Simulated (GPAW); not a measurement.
# Geometry or basis: what sets the conductance of BN in line between two Mo chains

How well does BN in line between two Mo chains conduct once its atoms have relaxed, and how much do cheaper levels lose?

Method: GPAW LCAO, PAW setups; relaxation of the junction within the symmetry of its start, lead ends held, in the first sound run; inputs show where later runs differ, in GPAW 26.7.0.

## (1) Starting point

The cell holds 18 atoms: 16 Mo, 1 B and 1 N. Cell: a = 9.000 Å, b = 9.000 Å, c = 38.625 Å, α = 90.0°, β = 90.0°, γ = 90.0°. Regions: left lead, 8 atoms (8 Mo); channel, 2 atoms (1 B and 1 N); right lead, 8 atoms (8 Mo). Vacuum lies along a and b. The structure is stacked along c, and the current runs across the ab planes.

## (2) Relaxation

Transmission follows bond lengths closely, so the atoms between the held lead ends are relaxed first, within whatever symmetry the start has.

Input file run.py:

```python
import json
from ase import Atoms
from ase.constraints import FixAtoms
from ase.optimize import BFGS
from gpaw import GPAW, FermiDirac

device = Atoms(
    ['Mo', 'Mo', 'Mo', 'Mo', 'Mo', 'Mo', 'Mo', 'Mo', 'B', 'N', 'Mo', 'Mo', 'Mo', 'Mo', 'Mo', 'Mo', 'Mo', 'Mo'],
    positions=[
        [4.50000, 4.50000, 1.12500],
        [4.50000, 4.50000, 3.37500],
        [4.50000, 4.50000, 5.62500],
        [4.50000, 4.50000, 7.87500],
        [4.50000, 4.50000, 10.12500],
        [4.50000, 4.50000, 12.37500],
        [4.50000, 4.50000, 14.62500],
        [4.50000, 4.50000, 16.87500],
        [4.50000, 4.50000, 18.76420],
        [4.50000, 4.50000, 20.04420],
        [4.50000, 4.50000, 21.75000],
        [4.50000, 4.50000, 24.00000],
        [4.50000, 4.50000, 26.25000],
        [4.50000, 4.50000, 28.50000],
        [4.50000, 4.50000, 30.75000],
        [4.50000, 4.50000, 33.00000],
        [4.50000, 4.50000, 35.25000],
        [4.50000, 4.50000, 37.50000]],
    cell=[[9.0, 0.0, 0.0], [0.0, 9.0, 0.0], [0.0, 0.0, 38.625]],
    pbc=True)

device.set_constraint(FixAtoms([0, 1, 2, 3, 4, 5, 6, 11, 12, 13, 14, 15, 16, 17]))
device.calc = GPAW(mode='lcao', basis='dzp', xc='PBE', h=0.18,
                   kpts={'size': (1, 1, 2), 'gamma': True},
                   symmetry={'tolerance': 1e-3, 'extra_ids': [1, 1, 1, 1, 1, 1, 1, 0, 0, 0, 0, 1, 1, 1, 1, 1, 1, 1]},
                   occupations=FermiDirac(0.1), maxiter=250,
                   mixer=dict(beta=0.1, nmaxold=8, weight=100.0),
                   convergence=dict(density=0.0001), txt='relax.txt')
path = []
opt = BFGS(device, maxstep=0.15)
opt.attach(lambda: path.append((device.get_potential_energy(), device.positions.tolist(), device.get_forces().tolist())))
relaxed = bool(opt.run(fmax=0.05, steps=50))
json.dump(dict(relaxed=relaxed, path=path, positions=device.positions.tolist(), moments=device.get_magnetic_moments().tolist(),
               forces=device.get_forces(apply_constraint=False).tolist()), open('result.json', 'w'))
```

The run is started by

```bash
$ OMP_NUM_THREADS=1 OPENBLAS_NUM_THREADS=1 python run.py
```

The log of the run:

```text
Step          Energy          fmax
BFGS:    0     -104.824995        8.371383
BFGS:    1     -105.996807        4.907190
BFGS:    2     -106.517838        3.013686
BFGS:    3     -106.611760        0.738826
BFGS:    4     -106.614958        0.221486
BFGS:    5     -106.616044        0.172938
BFGS:    6     -106.616627        0.136591
BFGS:    7     -106.615110        0.372435
BFGS:    8     -106.617335        0.041832
```

The job ended after 34 min (1 thread of Arm Neoverse V1, shared host; peak memory 2.1 GiB).

Step by step:

```
step  energy less that of the first step (eV)  largest force (eV/Å)
   1                                   0.0000                8.3714
   2                                  -1.2115                4.9072
   3                                  -1.7755                3.0137
   4                                  -1.8662                0.7388
   5                                  -1.8693                0.2215
   6                                  -1.8710                0.1729
   7                                  -1.8715                0.1366
   8                                  -1.8691                0.3724
   9                                  -1.8722                0.0418
```

The atoms that moved most (Å):

```
atom     dx     dy      dz  length
 Mo8  0.000  0.000  -0.228   0.228
Mo11  0.000  0.000   0.222   0.222
 N10  0.000  0.000   0.012   0.012
```

The relaxation lowered the energy of the cell by 1.87 eV (energies extrapolated to zero smearing; the optimiser's log prints free energies). The largest force left on a free atom is 0.042 eV/Å.

## (3) GPAW, dzp

The script solves lead and junction separately, takes H and S in the orbital basis, and joins semi-infinite leads through their self-energies; the dzp basis is the working standard.

This step: GPAW LCAO, PAW setups; Landauer transmission from Green's functions with principal layers (ASE), zero bias (GPAW 26.7.0).

Input file run.py:

```python
import json
import numpy as np
from ase import Atoms
from ase.transport.calculators import TransportCalculator
from gpaw import GPAW, FermiDirac
from gpaw.lcao.tools import get_lcao_hamiltonian
from scipy.linalg import eigh

# The junction with lead layers at both ends, along the third cell vector
device = Atoms(
    ['Mo', 'Mo', 'Mo', 'Mo', 'Mo', 'Mo', 'Mo', 'Mo', 'B', 'N', 'Mo', 'Mo', 'Mo', 'Mo', 'Mo', 'Mo', 'Mo', 'Mo'],
    positions=[
        [4.50000, 4.50000, 1.12500],
        [4.50000, 4.50000, 3.37500],
        [4.50000, 4.50000, 5.62500],
        [4.50000, 4.50000, 7.87500],
        [4.50000, 4.50000, 10.12500],
        [4.50000, 4.50000, 12.37500],
        [4.50000, 4.50000, 14.62500],
        [4.50000, 4.50000, 16.64735],
        [4.50000, 4.50000, 18.76454],
        [4.50000, 4.50000, 20.05613],
        [4.50000, 4.50000, 21.97247],
        [4.50000, 4.50000, 24.00000],
        [4.50000, 4.50000, 26.25000],
        [4.50000, 4.50000, 28.50000],
        [4.50000, 4.50000, 30.75000],
        [4.50000, 4.50000, 33.00000],
        [4.50000, 4.50000, 35.25000],
        [4.50000, 4.50000, 37.50000]],
    cell=[[9.0, 0.0, 0.0], [0.0, 9.0, 0.0], [0.0, 0.0, 38.625]],
    pbc=True)

# One principal layer of the lead: the first 5 atoms of the device
lead = Atoms(
    ['Mo', 'Mo', 'Mo', 'Mo', 'Mo'],
    positions=[
        [4.50000, 4.50000, 1.12500],
        [4.50000, 4.50000, 3.37500],
        [4.50000, 4.50000, 5.62500],
        [4.50000, 4.50000, 7.87500],
        [4.50000, 4.50000, 10.12500]],
    cell=[[9.0, 0.0, 0.0], [0.0, 9.0, 0.0], [0.0, 0.0, 11.25]],
    pbc=True)

settings = dict(mode='lcao', basis='dzp', xc='PBE', h=0.18,
                occupations=FermiDirac(0.1), maxiter=250,
                mixer=dict(beta=0.1, nmaxold=8, weight=100.0),
                convergence=dict(density=0.0001))
energies = np.arange(-2, 2 + 1e-9, 0.025)
eta = 0.0001
n1, n2 = 1, 1
# k and -k transmit alike, so half of the mesh across the current serves
mesh = [(i, j) for i in range(n1) for j in range(n2) if (i, j) <= (-i % n1, -j % n2)]
weights = np.array([1 if (i, j) == (-i % n1, -j % n2) else 2 for i, j in mesh]) / (n1 * n2)


def ground_state(atoms, size, txt):
    atoms.calc = GPAW(kpts={'size': size, 'gamma': True}, symmetry={'tolerance': 1e-3}, txt=txt, **settings)
    atoms.get_potential_energy()
    return atoms.calc.get_fermi_level()


def blocks(atoms, fermi, points, nz, cells):
    """H - E_F S and S between cell 0 and the cells above it, at each point across the current."""
    kz = np.arange(nz) / nz
    calc = atoms.calc.fixed_density(kpts=[(*k, z) for k in points for z in kz], symmetry='off', txt=None)
    H, S = get_lcao_hamiltonian(calc)
    H = (H - fermi * S).reshape(len(H), len(points), nz, *S.shape[1:])
    S = S.reshape(H.shape[1:])
    phases = [np.exp(-2j * np.pi * kz * R) / nz for R in cells]
    return [(np.einsum('skzij,z->ksij', H, p), np.einsum('kzij,z->kij', S, p)) for p in phases]


def pair(a, b):
    return np.block([[a, b], [b.T.conj(), a]])


def count_channels(h, s, cells, nk=240):
    """Half the number of times that the lead's bands cross each energy, unfolded to its shortest repeat."""
    b = len(h) // cells
    bands = []
    for k in (np.arange(nk + 1) + 0.5) / nk:
        hk, sk = h[:b, :b].copy(), s[:b, :b].copy()
        for R in range(1, cells):
            phase, block = np.exp(2j * np.pi * k * R), slice(R * b, (R + 1) * b)
            hk += h[:b, block] * phase + (h[:b, block] * phase).T.conj()
            sk += s[:b, block] * phase + (s[:b, block] * phase).T.conj()
        w, u = eigh(sk)
        x = u[:, w > 1e-5] / w[w > 1e-5]**0.5  # drop near-dependent combinations
        bands.append(np.r_[eigh(x.T.conj() @ hk @ x, eigvals_only=True), [1e9] * (w <= 1e-5).sum()])
    below = np.array(bands)[:, :, None] < energies
    return (below[1:] != below[:-1]).sum((0, 1)) / 2


fermi_lead = ground_state(lead, (1, 1, 10), 'lead.txt')
fermi_device = ground_state(device, (1, 1, 2), 'device.txt')
T, channels, eigen, tail, misfit, shifts = [], [], [], 0.0, 0.0, []
for first in range(0, len(mesh), 342):
    points = [(i / n1, j / n2) for i, j in mesh[first:first + 342]]
    (H0k, S0k), (H1k, S1k), (H2k, _) = blocks(lead, fermi_lead, points, 5, range(3))
    [(Hk, Sk)] = blocks(device, fermi_device, points, 2, [0])
    tail = max(tail, abs(H2k).max())
    for H0, S0, H1, S1, H, S in zip(H0k, S0k, H1k, S1k, Hk, Sk):
        n = len(S0)
        # Shift the lead onto the potential of the device's first layer
        shift = ((H[:, 0, 0] - H0[:, 0, 0]) / S0[0, 0]).real.mean()
        shifts.append(shift)
        misfit = max(misfit, abs(H[:, :n, :n] - H0 - shift * S0).max())
        Tk, Ck, Ek = [], [], []
        for s in range(len(H)):
            t = s % len(H0)  # a lead without moments serves both spins
            h1, s1 = pair(H0[t] + shift * S0, H1[t] + shift * S1), pair(S0, S1)
            leads = dict(h1=h1, s1=s1, energies=energies, eta=eta, eta1=eta, eta2=eta)
            calc = TransportCalculator(h=H[s], s=S, eigenchannels=3, **leads)
            Tk.append(calc.get_transmission())
            Ek.append(np.sort(calc.eigenchannels_ne, axis=0)[::-1])
            Ck.append(count_channels(h1, s1, 10))
        T.append(Tk)
        channels.append(Ck)
        eigen.append(Ek)
T, channels = np.array(T), np.array(channels)
mean, open_channels = np.einsum('kse,k->se', T, weights), np.einsum('kse,k->se', channels, weights)

print(f'basis functions: device {len(S)}, principal layer {n}')
print(f'Fermi level: lead {fermi_lead:.4f} eV, device {fermi_device:.4f} eV; lead shifted by {np.mean(shifts):.4f} eV')
print(f'largest coupling past the next layer {tail:.2e} eV, largest misfit of the first layer {misfit:.3f} eV')
print('  E-E_F (eV)   ' + 'T (one spin)  channels')
for e, t, c in zip(energies, mean.T, open_channels.T):
    print(f'{e:10.3f}  ', *[f'{x:11.4e}' for x in t], *[f'{x:9.4f}' for x in c])

kT = 8.617333e-5 * 300
fine = np.linspace(energies[0], energies[-1], 4001)
both = np.exp(np.interp(fine, energies, np.log(np.maximum(mean.sum(0) * 2 / len(mean), 1e-30))))
fermi = lambda mu: 1 / (1 + np.exp(np.clip((fine - mu) / kT, -200, 200)))
slope = fermi(0) * (1 - fermi(0)) / kT
G = np.trapezoid(both * slope, fine) / 2
seebeck = -np.trapezoid(both * slope * fine, fine) / (2 * G * 300) * 1e6
print(f'conductance at 300 K: {G:.5g} G0 a cell; thermopower {seebeck:.4g} uV/K')
bias = [0.1, 0.2, 0.5, 1.0, 1.5, 2.0]
current = [38.74 * np.trapezoid(both * (fermi(V / 2) - fermi(-V / 2)), fine) for V in bias]
for V, I in zip(bias, current):
    print(f'current from the zero-bias T(E) at {V} V: {I:.5g} uA')
zero = abs(energies).argmin()
json.dump(dict(energies=energies.tolist(), T=mean.tolist(), channels=open_channels.tolist(), G=G, seebeck=seebeck,
               bias=bias, current=current, tail=tail, misfit=misfit, shift=np.mean(shifts), n_device=len(S), n_lead=n,
               fermi=[fermi_lead, fermi_device], energy=device.get_potential_energy(),
               moments=device.get_magnetic_moments().tolist(), mesh=mesh, weights=weights.tolist(),
               T_k=T[:, :, zero].tolist(), eigen=np.array(eigen[0]).tolist()), open('result.json', 'w'))
```

The log of the run:

```text
basis functions: device 490, principal layer 145
Fermi level: lead -2.7415 eV, device -2.8120 eV; lead shifted by -0.0024 eV
largest coupling past the next layer 2.80e-05 eV, largest misfit of the first layer 0.132 eV
  E-E_F (eV)   T (one spin)  [channel counts left out]
    -2.000    8.6755e-01
    -1.975    8.5810e-01
    -1.950    8.4962e-01
    -1.925    8.4203e-01
    -1.900    8.3519e-01
    -1.875    8.2892e-01
    -1.850    8.2296e-01
    -1.825    8.1693e-01
    -1.800    8.1030e-01
    -1.775    8.0237e-01
    -1.750    7.9212e-01
    -1.725    7.7827e-01
    -1.700    7.5815e-01
    -1.675    7.3165e-01
    -1.650    6.9422e-01
    -1.625    6.4350e-01
[...]
1.825    6.4644e-01
     1.850    6.2087e-01
     1.875    5.8499e-01
     1.900    5.3535e-01
     1.925    4.6635e-01
     1.950    3.6796e-01
     1.975    2.2066e-01
     2.000    4.4760e-02
conductance at 300 K: 0.30987 G0 a cell; thermopower -0.5754 uV/K
current from the zero-bias T(E) at 0.1 V: 2.4009 uA
current from the zero-bias T(E) at 0.2 V: 4.8021 uA
current from the zero-bias T(E) at 0.5 V: 12.011 uA
current from the zero-bias T(E) at 1.0 V: 24.102 uA
current from the zero-bias T(E) at 1.5 V: 36.505 uA
current from the zero-bias T(E) at 2.0 V: 49.643 uA
```

Run time: 8.1 min. Hardware: 1 thread; peak memory 2.3 GiB.

Numbers from this step:

* conductance: 0.3099 G₀
* largest coupling past the next principal layer: 2.80e-5 eV
* largest misfit of the first principal layer: 0.1320 eV
* shift that aligns the lead: -0.002395 eV
* basis functions of the junction: 490
* basis functions of a principal layer: 145
* transmission at the Fermi level (one spin): 0.3098

One spin. Transmission, zone mean against energy, zero at the Fermi level:

energy (eV), transmission, zone mean and a bar:
```
   -2.000      0.868 ##############################
   -1.800      0.810 ############################
   -1.600      0.577 ###################
   -1.400      0.301 #########
   -1.200      0.278 ########
   -1.000      0.269 ########
   -0.800      0.273 ########
   -0.600      0.284 #########
   -0.400      0.296 #########
   -0.200      0.305 #########
    0.000      0.310 ##########
    0.200      0.316 ##########
    0.400      0.329 ##########
    0.600      0.353 ###########
    0.800      0.389 #############
    1.000      0.438 ##############
    1.200      0.500 #################
    1.400      0.576 ###################
    1.600      0.658 ######################
    1.725      0.684 #######################
    1.800      0.664 #######################
    2.000      0.045
```

Not self-consistent under bias; the bias window is split evenly. The current through one cell, from the zero-bias transmission by bias:

```
bias (V)  current through one cell, from the zero-bias transmission (μA)
   0.100                                                            2.40
   0.200                                                            4.80
   0.500                                                            12.0
   1.000                                                            24.1
   1.500                                                            36.5
   2.000                                                            49.6
```

Table of transmission of the three most open eigenchannels by energy, zero at the Fermi level:

```
energy (eV)  channel 1  channel 2  channel 3
     -2.000      0.374      0.247      0.247
     -1.800      0.445      0.183      0.183
     -1.600      0.297      0.140      0.140
     -1.400      0.115      0.115     0.0697
     -1.200      0.104      0.104     0.0694
     -1.000      0.102      0.102     0.0638
     -0.800      0.107      0.107     0.0586
     -0.600      0.116      0.116     0.0528
     -0.400      0.124      0.124     0.0473
     -0.200      0.130      0.130     0.0436
      0.000      0.134      0.134     0.0410
      0.200      0.138      0.138     0.0389
      0.400      0.145      0.145     0.0378
      0.600      0.157      0.157     0.0375
      0.800      0.176      0.176     0.0375
      1.000      0.200      0.200     0.0376
      1.200      0.231      0.231     0.0376
      1.400      0.269      0.269     0.0377
      1.600      0.309      0.309     0.0384
      1.800      0.311      0.311     0.0398
      2.000     0.0424    0.00238     1.3e-6
```

Couplings past the next layer reach 2.8e-5 eV, small enough to drop; the matrix elements of the cell's first layer differ from the bulk lead's by up to 0.13 eV. That layer keeps its own values in the calculation, and only beyond it is the lead taken as perfect. The Fermi levels of lead and junction count from different zeros of potential, one for each periodic cell; with both set to zero, the small remaining shift is what aligns them. By hand: G = 0.3099 × 77.48 μS = 24.0 μS, a resistance of 41.7 kΩ; at 0.1 V a linear junction would pass 2.40 μA, and the integral over the bias window gives 2.40 μA.

(Part 1 of 3 ends here.)

[Logs are printed without paths, hosts, clocks, repeated set-up lines and the standing remarks that a program may print on its own settings, such as how far it seeks lower states.]

[Hosts, paths, dates, database ids (printed as entryN), source tags and the programs' standing remarks are cut or masked in the printed files.]
